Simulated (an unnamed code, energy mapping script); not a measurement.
# EuN in a distorted rock-salt structure: energy mapping under PBE+U (6 eV)

How strongly do the moments of EuN in a distorted rock-salt structure couple under PBE+U (6 eV)? The plan is to run several orders and fit a Heisenberg model.

Calculated with the unnamed code; PBE with U = 6 eV on Eu f, ortho-atomic projectors; plane waves, U on orthogonalised atomic orbitals unless named otherwise, collinear spin, no spin–orbit coupling.

## Step 1: Set-up

It takes space group R-3m (No. 166, trigonal). Conventional cell: a = 3.575 Å, b = 3.575 Å, c = 8.686 Å, α = 90.00°, β = 90.00°, γ = 120.00°. Nearest to Eu lie 6 N at 2.52 Å. Nearest to N lie 6 Eu at 2.52 Å. rocksalt prototype, lattice guessed from radii. Farther neighbours and most contacts between anions are not listed.

Coordinates:

```cif
data_structure
_symmetry_space_group_name_H-M 'P 1'
_symmetry_Int_Tables_number 1
_cell_length_a 3.5750
_cell_length_b 3.5557
_cell_length_c 3.5750
_cell_angle_alpha 59.819
_cell_angle_beta 60.000
_cell_angle_gamma 59.819
_cell_volume 32.05
loop_
_atom_site_label
_atom_site_type_symbol
_atom_site_fract_x
_atom_site_fract_y
_atom_site_fract_z
_atom_site_occupancy
Eu1 Eu 0.00000 0.00000 0.00000 1
N2 N 0.50000 0.50000 0.50000 1
```

This cell was built for the study (rocksalt prototype, lattice guessed from radii), not taken from an experiment; the compound need not form in this structure.

A spin of about 6 μB marks Eu³⁺ (4f⁶), whose orbital moment cancels the spin once spin–orbit coupling acts (J = 0), so a spin-only order is wrong in kind for the real crystal.

The cell was relaxed beforehand in the unnamed code under PBE with U = 6 eV on Eu f, ortho-atomic projectors, from parallel moments.

The U corrects the self-interaction that lets semilocal functionals spread d and f electrons too far. Its value here is typed, not computed.

## Step 2: Probe run

One run in the crystal's own cell, under PBE with U = 5.4 eV on Eu f, ortho-atomic projectors, shows which elements keep a moment. Transition or f elements with 0.3 μB or more enter the spin model; moments induced on other atoms do not.

File input.yaml:

```yaml
crystal:
  lattice:
    - [0.0, 2.527941719, 2.52794172]
    - [2.514206847, 0.013734908, 2.514206811]
    - [2.527941702, 2.527941737, -1.8e-08]
  atoms:
    - { symbol: Eu, position: [0.0, 0.0, 0.0], spin: 7.0 }
    - { symbol: "N", position: [0.5, 0.5, 0.5] }
magnetization:
  spin_polarized: true
kpoints:
  mp_grid: { grid: [9, 9, 9] }
hamiltonian:
  xc: pbe
  hubbard:
    sites: [{ species: Eu, l: f, u_eff: 5.4 }]
    projectors: ortho-atomic
scf:
  occupations: { method: fermi_dirac, width: 0.05 }
output:
  eigenvalues: true
```

Run with:

```bash
$ dft run input.yaml --threads 4 --pin off --max-ram 8192MiB --backend cpu --events-out ev --progress --plain --runs-dir out
```

Numbers of over 12 decimals in the logs are rounded to 6 here.

The log of the run:

```text
Engine: dft, aarch64-unknown-linux-gnu
Pseudopotentials: kind: paw
Pseudopotential: Eu, paw, valence charge 17, recommended cutoff 420 eV (normal), Eu.paw
Pseudopotential: N, paw, valence charge 5, recommended cutoff 420 eV (normal), N.paw
Functional definition: PBE
  parameter kappa = 0.804
  parameter beta = 0.066725
  exchange = pbe_x(kappa = kappa, mu = beta*pi^2/3)
  correlation = pbe_c(beta = beta)
Crystal: 2 atoms, lattice volume = 32.046 Å³
Basis set: ecut = 420 eV, 609 PW (Γ)
Bands: 21, of which v1, the nominal top of the filled ones, is band 11 counted from 1 (10 counted from 0)
Symmetry: 12 space group operations
Space group: R-3m (ITA 166), of the structure as read, at distance tolerance 3.2e-5 Å
Magnetic group: BNS 166.97 (UNI 1327), of the structure as read, at distance tolerance 3.2e-5 Å
k-points: 85 of 729
Non-local potential: Eu, projectors of the file, l = 0: 3, l = 1: 2, l = 2: 2, l = 3: 3
Non-local potential: N, projectors of the file, l = 0: 2, l = 1: 2, l = 2: 1
PAW form: soft (Blöchl's): semilocal exchange-correlation on the pseudo side does not see the compensation charge
PAW one-centre angular grid: Eu, 590 points (default); XC on 64 Gauss nodes
PAW one-centre angular grid: N, 110 points (default); XC on 64 Gauss nodes
Initial density: superposition of atomic densities (chi_scale 0.1, normalization cell)
Initial wavefunctions: pseudopotential atomic-orbital guess
Functional: x = pbe(κ = 0.804, μ = 0.219515), c = pbe(β = 0.066725)
SCF iter   1: F=—  HF=-9152.215692 eV  |F-HF|=—  |Δ(HF+E_count)|=         —  Δρ=8.66e-2 (↑5.84e-2 ↓8.66e-2)  dr2=6.49e0  dr2_m=5.72e-1  M=6.001 μB ∫|m|=6.769 μB  β_m=0.30  ethr=3.10e-3  ⟨swp⟩=5.6  Hψ=15293  notcnv=0  defer=15
preconditioner: auto → Kerker (q_TF=auto, 2.563 Å⁻¹)  [metal: Δε(μ)=0.011 eV  Ē_g=15.483 eV  σ=0.050 eV  W_gap=0.06  n_scr=14 (ndim 8)  ℏωp=29.3 eV  f_vac=0.000  D(μ)=1.84/eV (n_scr^D=14)]
spin=Collinear: Kerker preconditioning applied to the charge; magnetization (m = ρ↑ − ρ↓) channel mixes plain (no charge-response kernel on spin).
SCF iter   2: F=—  HF=-9150.848082 eV  |F-HF|=—  |Δ(HF+E_count)|=    1.37e0  Δρ=4.85e-2 (↑3.13e-2 ↓4.85e-2)  dr2=1.44e0  dr2_m=2.76e-1  M=6.040 μB ∫|m|=6.920 μB  β_m=0.44  ethr=3.10e-3  ⟨swp⟩=3.0  Hψ=7979  notcnv=0
SCF iter   3: F=—  HF=-9150.865997 eV  |F-HF|=—  |Δ(HF+E_count)|=   1.79e-2  Δρ=2.15e-2 (↑2.15e-2 ↓1.58e-2)  dr2=1.58e-1  dr2_m=5.40e-2  M=6.091 μB ∫|m|=7.130 μB  β_m=0.71  ethr=3.10e-3  ⟨swp⟩=2.6  Hψ=6760  notcnv=0
SCF iter   4: F=—  HF=-9151.053875 eV  |F-HF|=—  |Δ(HF+E_count)|=   1.88e-1  Δρ=8.82e-3 (↑8.82e-3 ↓7.93e-3)  dr2=4.35e-2  dr2_m=1.17e-2  M=6.027 μB ∫|m|=7.320 μB  β_m=0.77  ethr=7.20e-4  ⟨swp⟩=2.9  Hψ=7450  notcnv=0
[...]
SCF iter  10: F=—  HF=-9151.415106 eV  |F-HF|=—  |Δ(HF+E_count)|=   2.53e-7  Δρ=2.33e-5 (↑2.33e-5 ↓3.48e-6)  dr2=1.75e-7  dr2_m=3.90e-8  M=6.000 μB ∫|m|=6.376 μB  β_m=0.94  ethr=1.02e-8  ⟨swp⟩=2.5  Hψ=5240  notcnv=0  defer=123
SCF iter  11: F=-9151.415106 eV  HF=-9151.415106 eV  |F-HF|=2.60e-10  |Δ(HF+E_count)|=   3.93e-8  Δρ=4.35e-6 (↑4.35e-6 ↓1.72e-6)  dr2=3.43e-9  dr2_m=2.46e-9  M=6.000 μB ∫|m|=6.376 μB  ethr=4.55e-10  ⟨swp⟩=6.4  Hψ=13476  notcnv=0
SCF 1 converged in 11 iterations: F = -9151.415106 eV  dr2 = 3.43e-9
[...]
Symmetry: 6 space group operations
k-points: 125 of 729
[...]
Starting moments: Σ|m| = 7 μB on 1 of 2 sites; this step starts from the density that it was given
[...]
spin=Collinear: Kerker preconditioning applied to the charge; magnetization (m = ρ↑ − ρ↓) channel mixes plain (no charge-response kernel on spin).
[...]
an SCF along what the orbitals of the run's state read of its open shells (or to have them read: on a GPU, or by another smearing), with 6 of the crystal's symmetry operations given up (125 k-points in place of 85), reached no lower state that the run goes on to. This is no proof of a minimum
SCF converged after 27 iterations (16 of them in the search for the orbital order of the open f shells)
Magnetization: 6.0000 μB (14.0000 up, 8.0000 down)
Absolute magnetization: 6.3763 μB (∫|ρ↑−ρ↓|, with the PAW one-centre terms)
Spin contamination: 0.0639 ħ² per cell (⟨S²⟩ above its minimum at these occupations)
Per-site moments (μB) at R_I (Å): [(5.983448, 1.039951), (-0.186377, 1.039951)]
Free energy (F): -9151.415106 eV
Harris-Foulkes:  -9151.415106 eV  (|F-HF|=2.60e-10)
Internal energy: -9151.411713 eV  (E = F + TS)
E sigma→0 (E₀):  -9151.413410 eV
Entropy (-TS):   -0.003393 eV (-1.696 meV/atom)
Fermi energy:    13.754620 eV
--- Per-component energies (eV) ---
  E_band       = 41.733652
  E_kinetic    = 500.569930
  E_local      = -1715.841337  (includes V_loc(G=0)·N_el)
  E_nonlocal   = 471.284193
  E_hartree    = 650.722220
  E_xc         = -248.640419
  E_vxc        = -293.670716  (∫ρ·V_xc dr)
  E_hubbard    = 0.389436  (on-site DFT+U / exact-exchange correction)
  E_vhub       = -15.784226  (the Hubbard potential's part of the band-sum identity)
  E_paw        = -6489.638772  (= ΣΔE_a)
  E_vpaw       = -206.270781  (= ΣTr[D̂ρ^β])
  E_aug_tail   = 0.000093  (compensation charges beyond the density's cutoff)
  E_ewald      = -2320.257058
  E_smearing   = -0.003393  (= −TS)
  E_closure    = -0.000000  (closes the sum)
  Σ components = -9151.415106   (vs F -9151.415106, Δ=0.00e0)
--- Band table (eV; the first three rows and the last of 170) ---
  k-point 0 ↑: bands = [... 7 lower, 8.6189, 8.7245, 8.9191, 8.9191, 12.8812, 14.1977, 14.1977, 15.0257, ... 6 higher]
  k-point 1 ↑: bands = [... 7 lower, 8.6013, 8.7396, 8.9009, 8.9221, 12.6955, 13.4019, 13.6823, 14.6643, ... 6 higher]
  k-point 2 ↑: bands = [... 7 lower, 8.5657, 8.7795, 8.8630, 8.9340, 11.8855, 12.3992, 12.7541, 14.2451, ... 6 higher]
  k-point 84 ↓: bands = [... 7 lower, 12.4724, 17.3009, 17.6454, 18.1264, 18.6016, 18.7078, 18.8447, 18.8628, ... 6 higher]
Occupation matrices written to <dir>
```

The job ended after 17 s (4 threads of Arm Neoverse V2, shared host; peak memory 0.71 GiB; 63 s of CPU time).

Spin moment in the sphere by atom:

| atom | spin moment in the sphere (μB) |
| --- | --- |
| Eu1 | 5.98 |
| N2 | -0.19 |

The run ends ferromagnetic; Eu carries the moments.

## Step 3: One set of occupation matrices for all orders

A corrected shell can settle in several orbital fillings. One parallel run, with an occupation width a fifth wider than the orders use, therefore is to supply the occupation matrices. All orders start from them.

input.yaml, the sections that differ from step 2:

```yaml
kpoints:
  mp_grid: { grid: [12, 12, 12] }
hamiltonian:
  xc: pbe
  hubbard:
    sites: [{ species: Eu, l: f, u_eff: 6.0 }]
    projectors: ortho-atomic
scf:
  occupations: { method: fermi_dirac, width: 0.06 }
# crystal, magnetization, output: as in step 2
```

The log of the run:

```text
[...]
Crystal: 2 atoms, lattice volume = 32.046 Å³
Basis set: ecut = 420 eV, 609 PW (Γ)
Bands: 21, of which v1, the nominal top of the filled ones, is band 11 counted from 1 (10 counted from 0)
Symmetry: 12 space group operations
[...]
k-points: 189 of 1728
[...]
SCF iter   1: F=—  HF=-9151.991970 eV  |F-HF|=—  |Δ(HF+E_count)|=         —  Δρ=8.65e-2 (↑5.61e-2 ↓8.65e-2)  dr2=6.21e0  dr2_m=5.66e-1  M=6.006 μB ∫|m|=6.815 μB  β_m=0.30  ethr=3.10e-3  ⟨swp⟩=5.5  Hψ=34082  notcnv=0  defer=43
[...]
SCF iter  10: F=-9151.377066 eV  HF=-9151.377066 eV  |F-HF|=2.91e-10  |Δ(HF+E_count)|=   3.21e-7  Δρ=6.10e-6 (↑6.10e-6 ↓4.88e-6)  dr2=1.55e-8  dr2_m=6.22e-9  M=6.000 μB ∫|m|=6.340 μB  ethr=1.74e-10  ⟨swp⟩=4.3  Hψ=28116  notcnv=0
SCF 1 converged in 10 iterations: F = -9151.377066 eV  dr2 = 1.55e-8
[...]
Symmetry: 6 space group operations
k-points: 294 of 1728
[...]
SCF converged after 26 iterations (16 of them in the search for the orbital order of the open f shells)
Magnetization: 6.0000 μB (14.0000 up, 8.0000 down)
Absolute magnetization: 6.3399 μB (∫|ρ↑−ρ↓|, with the PAW one-centre terms)
[...]
Per-site moments (μB) at R_I (Å): [(5.965745, 1.039951), (-0.168417, 1.039951)]
Free energy (F): -9151.377066 eV
[...]
Internal energy: -9151.375365 eV  (E = F + TS)
E sigma→0 (E₀):  -9151.376216 eV
Entropy (-TS):   -0.001701 eV (-0.851 meV/atom)
Fermi energy:    13.851217 eV
[...]
--- Band table (eV; the first three rows and the last of 378) ---
  k-point 0 ↑: bands = [... 7 lower, 8.1611, 8.2816, 8.4703, 8.4703, 13.0352, 14.1857, 14.1857, 15.1410, ... 6 higher]
  k-point 1 ↑: bands = [... 7 lower, 8.1512, 8.2903, 8.4605, 8.4722, 12.9102, 13.6843, 13.8712, 14.9263, ... 6 higher]
  k-point 2 ↑: bands = [... 7 lower, 8.1267, 8.3145, 8.4367, 8.4787, 12.4593, 12.8221, 13.2083, 14.6059, ... 6 higher]
  k-point 188 ↓: bands = [... 7 lower, 12.4162, 17.4637, 17.7150, 18.0944, 18.7558, 18.8609, 18.9791, 19.0033, ... 6 higher]
Occupation matrices written to <dir>
```

Run time: 43 s. Hardware: 4 threads; peak memory 1.3 GiB; 2.6 min of CPU time.

Read from the output:

```
final state                       : ferromagnetic
electrons in the corrected shells : 6.106 e
largest moment                    : 5.966 μB
```

## Step 4: Order 1: parallel, cell A of 4 atoms

Each cell gets its own parallel run on the same mesh, so that most of the mesh error cancels in the differences.

File input.yaml:

```yaml
crystal:
  lattice:
    - [-0.013734855, -2.514206829, 2.514206829]
    - [0.0, -2.527941719, -2.52794172]
    - [5.042148549, 0.013734926, -0.013734927]
  atoms:
    - { symbol: Eu, position: [0.5, 0.5, 0.5], spin: 7.0 }
    - { symbol: Eu, position: [0.0, 0.0, 0.0], spin: 7.0 }
    - { symbol: "N", position: [0.5, 0.5, 0.0] }
    - { symbol: "N", position: [0.0, 0.0, 0.5] }
magnetization:
  spin_polarized: true
kpoints:
  mp_grid: { grid: [10, 10, 7] }
hamiltonian:
  xc: pbe
  hubbard:
    sites:
      - { species: Eu, l: f, u_eff: 6.0 }
      - { site: 0, l: f, u_eff: 6.0, starting_ns: [{ spin: up, occupation_matrix: eu1_major }, { spin: down, occupation_matrix: eu1_minor }] }
      - { site: 1, l: f, u_eff: 6.0, starting_ns: [{ spin: up, occupation_matrix: eu1_major }, { spin: down, occupation_matrix: eu1_minor }] }
    projectors: ortho-atomic
    occupation_matrices:
      eu1_major:
        matrix:
          - [0.69, -0.189, 0.189, 0.0, -0.055, 0.243, 0.243]
          - [-0.189, 0.883, 0.115, 0.0, -0.033, 0.15, 0.149]
          - [0.189, 0.115, 0.883, 0.0, 0.033, -0.149, -0.15]
          - [0.0, 0.0, 0.0, 0.999, 0.0, 0.0, 0.0]
          - [-0.055, -0.033, 0.033, 0.0, 0.989, 0.043, 0.043]
          - [0.243, 0.15, -0.149, 0.0, 0.043, 0.806, -0.193]
          - [0.243, 0.149, -0.15, 0.0, 0.043, -0.193, 0.806]
      eu1_minor:
        matrix:
          - [0.012, 0.0, 0.0, 0.0, 0.0, -0.001, -0.001]
          - [0.0, 0.007, 0.0, 0.0, 0.0, -0.004, 0.0]
          - [0.0, 0.0, 0.007, 0.0, 0.0, 0.0, 0.004]
          - [0.0, 0.0, 0.0, 0.004, 0.0, 0.0, 0.0]
          - [0.0, 0.0, 0.0, 0.0, 0.001, 0.0, 0.0]
          - [-0.001, -0.004, 0.0, 0.0, 0.0, 0.009, 0.0]
          - [-0.001, 0.0, 0.004, 0.0, 0.0, 0.0, 0.009]
scf:
  occupations: { method: fermi_dirac, width: 0.05 }
output:
  eigenvalues: true
```

The log of the run:

```text
Error: invalid value for `hamiltonian.hubbard.occupation_matrices.<name>.matrix`: entry `eu1_major`: each eigenvalue of the Hermitian part (A + A†)/2 must be in [0, 1] (what scf.occupations and, for a Hubbard block, its projectors allow) to within 1e-6; got [0.064325, 1.000022]; an excess that is rounding is cured by diagonalising that part, clipping its eigenvalues to the range and typing the block so rebuilt to 7 decimals or more, rounded to nearest; a larger one is not rounding, and clipping it would specify another state than the one typed: a run's own block outside the range can be given by the file that the run left (hamiltonian.hubbard, starting_ns: [rest of the remark cut]
```

It took 0.05 s on 4 threads; peak memory 0.076 GiB.

The program refused the input before any cycle.

The program's message: “Error: invalid value for `hamiltonian.hubbard.occupation_matrices.<name>.matrix`: entry `eu1_major`: each eigenvalue of the Hermitian part (A + A†)/2 must be in [0, 1] (what scf.occupations and, for a …”

## Step 5: Parallel start in cell B (4 atoms)

The parallel order again, as the reference for this cell.

Changes to input.yaml since step 4:

```diff
@@ -2,10 +2,10 @@
   lattice:
-    - [-0.013734855, -2.514206829, 2.514206829]
-    - [0.0, -2.527941719, -2.52794172]
-    - [5.042148549, 0.013734926, -0.013734927]
+    - [-2.514206847, -0.013734908, -2.514206811]
+    - [2.514206847, -2.514206811, -0.013734909]
+    - [-2.541676557, -2.514206847, 5.042148567]
   atoms:
-    - { symbol: Eu, position: [0.5, 0.5, 0.5], spin: 7.0 }
     - { symbol: Eu, position: [0.0, 0.0, 0.0], spin: 7.0 }
-    - { symbol: "N", position: [0.5, 0.5, 0.0] }
-    - { symbol: "N", position: [0.0, 0.0, 0.5] }
+    - { symbol: Eu, position: [0.0, 0.5, 0.5], spin: 7.0 }
+    - { symbol: "N", position: [0.5, 0.25, 0.75] }
+    - { symbol: "N", position: [0.5, 0.75, 0.25] }
 magnetization:
@@ -13,3 +13,3 @@
 kpoints:
-  mp_grid: { grid: [10, 10, 7] }
+  mp_grid: { grid: [12, 12, 12] }
 hamiltonian:
```

The log of the run:

```text
Error: invalid value for `hamiltonian.hubbard.occupation_matrices.<name>.matrix`: entry `eu1_major`: each eigenvalue of the Hermitian part (A + A†)/2 must be in [0, 1] (what scf.occupations and, for a Hubbard block, its projectors allow) to within 1e-6; got [0.064325, 1.000022]; an excess that is rounding is cured by diagonalising that part, clipping its eigenvalues to the range and typing the block so rebuilt to 7 decimals or more, rounded to nearest; a larger one is not rounding, and clipping it would specify another state than the one typed: a run's own block outside the range can be given by the file that the run left (hamiltonian.hubbard, starting_ns: [rest of the remark cut]
```

It took 0.05 s on 4 threads; peak memory 0.076 GiB.

The input was rejected at the start.

The program's message: “Error: invalid value for `hamiltonian.hubbard.occupation_matrices.<name>.matrix`: entry `eu1_major`: each eigenvalue of the Hermitian part (A + A†)/2 must be in [0, 1] (what scf.occupations and, for a …”

[end of part 1 of 2]

[Logs and program files are shortened in this print: banners, set-up blocks, solver, clock and traceback lines can be left out without a mark of their own.]

[Logs are printed without paths, hosts, clocks, repeated set-up lines and the standing remarks that a program may print on its own settings, such as how far it seeks lower states.]

[Hosts, paths, dates, database ids (printed as entryN), source tags and the programs' standing remarks are cut or masked in the printed files.]

[Where a cell is said to come from a database of computed structures, the database is the Materials Project.]
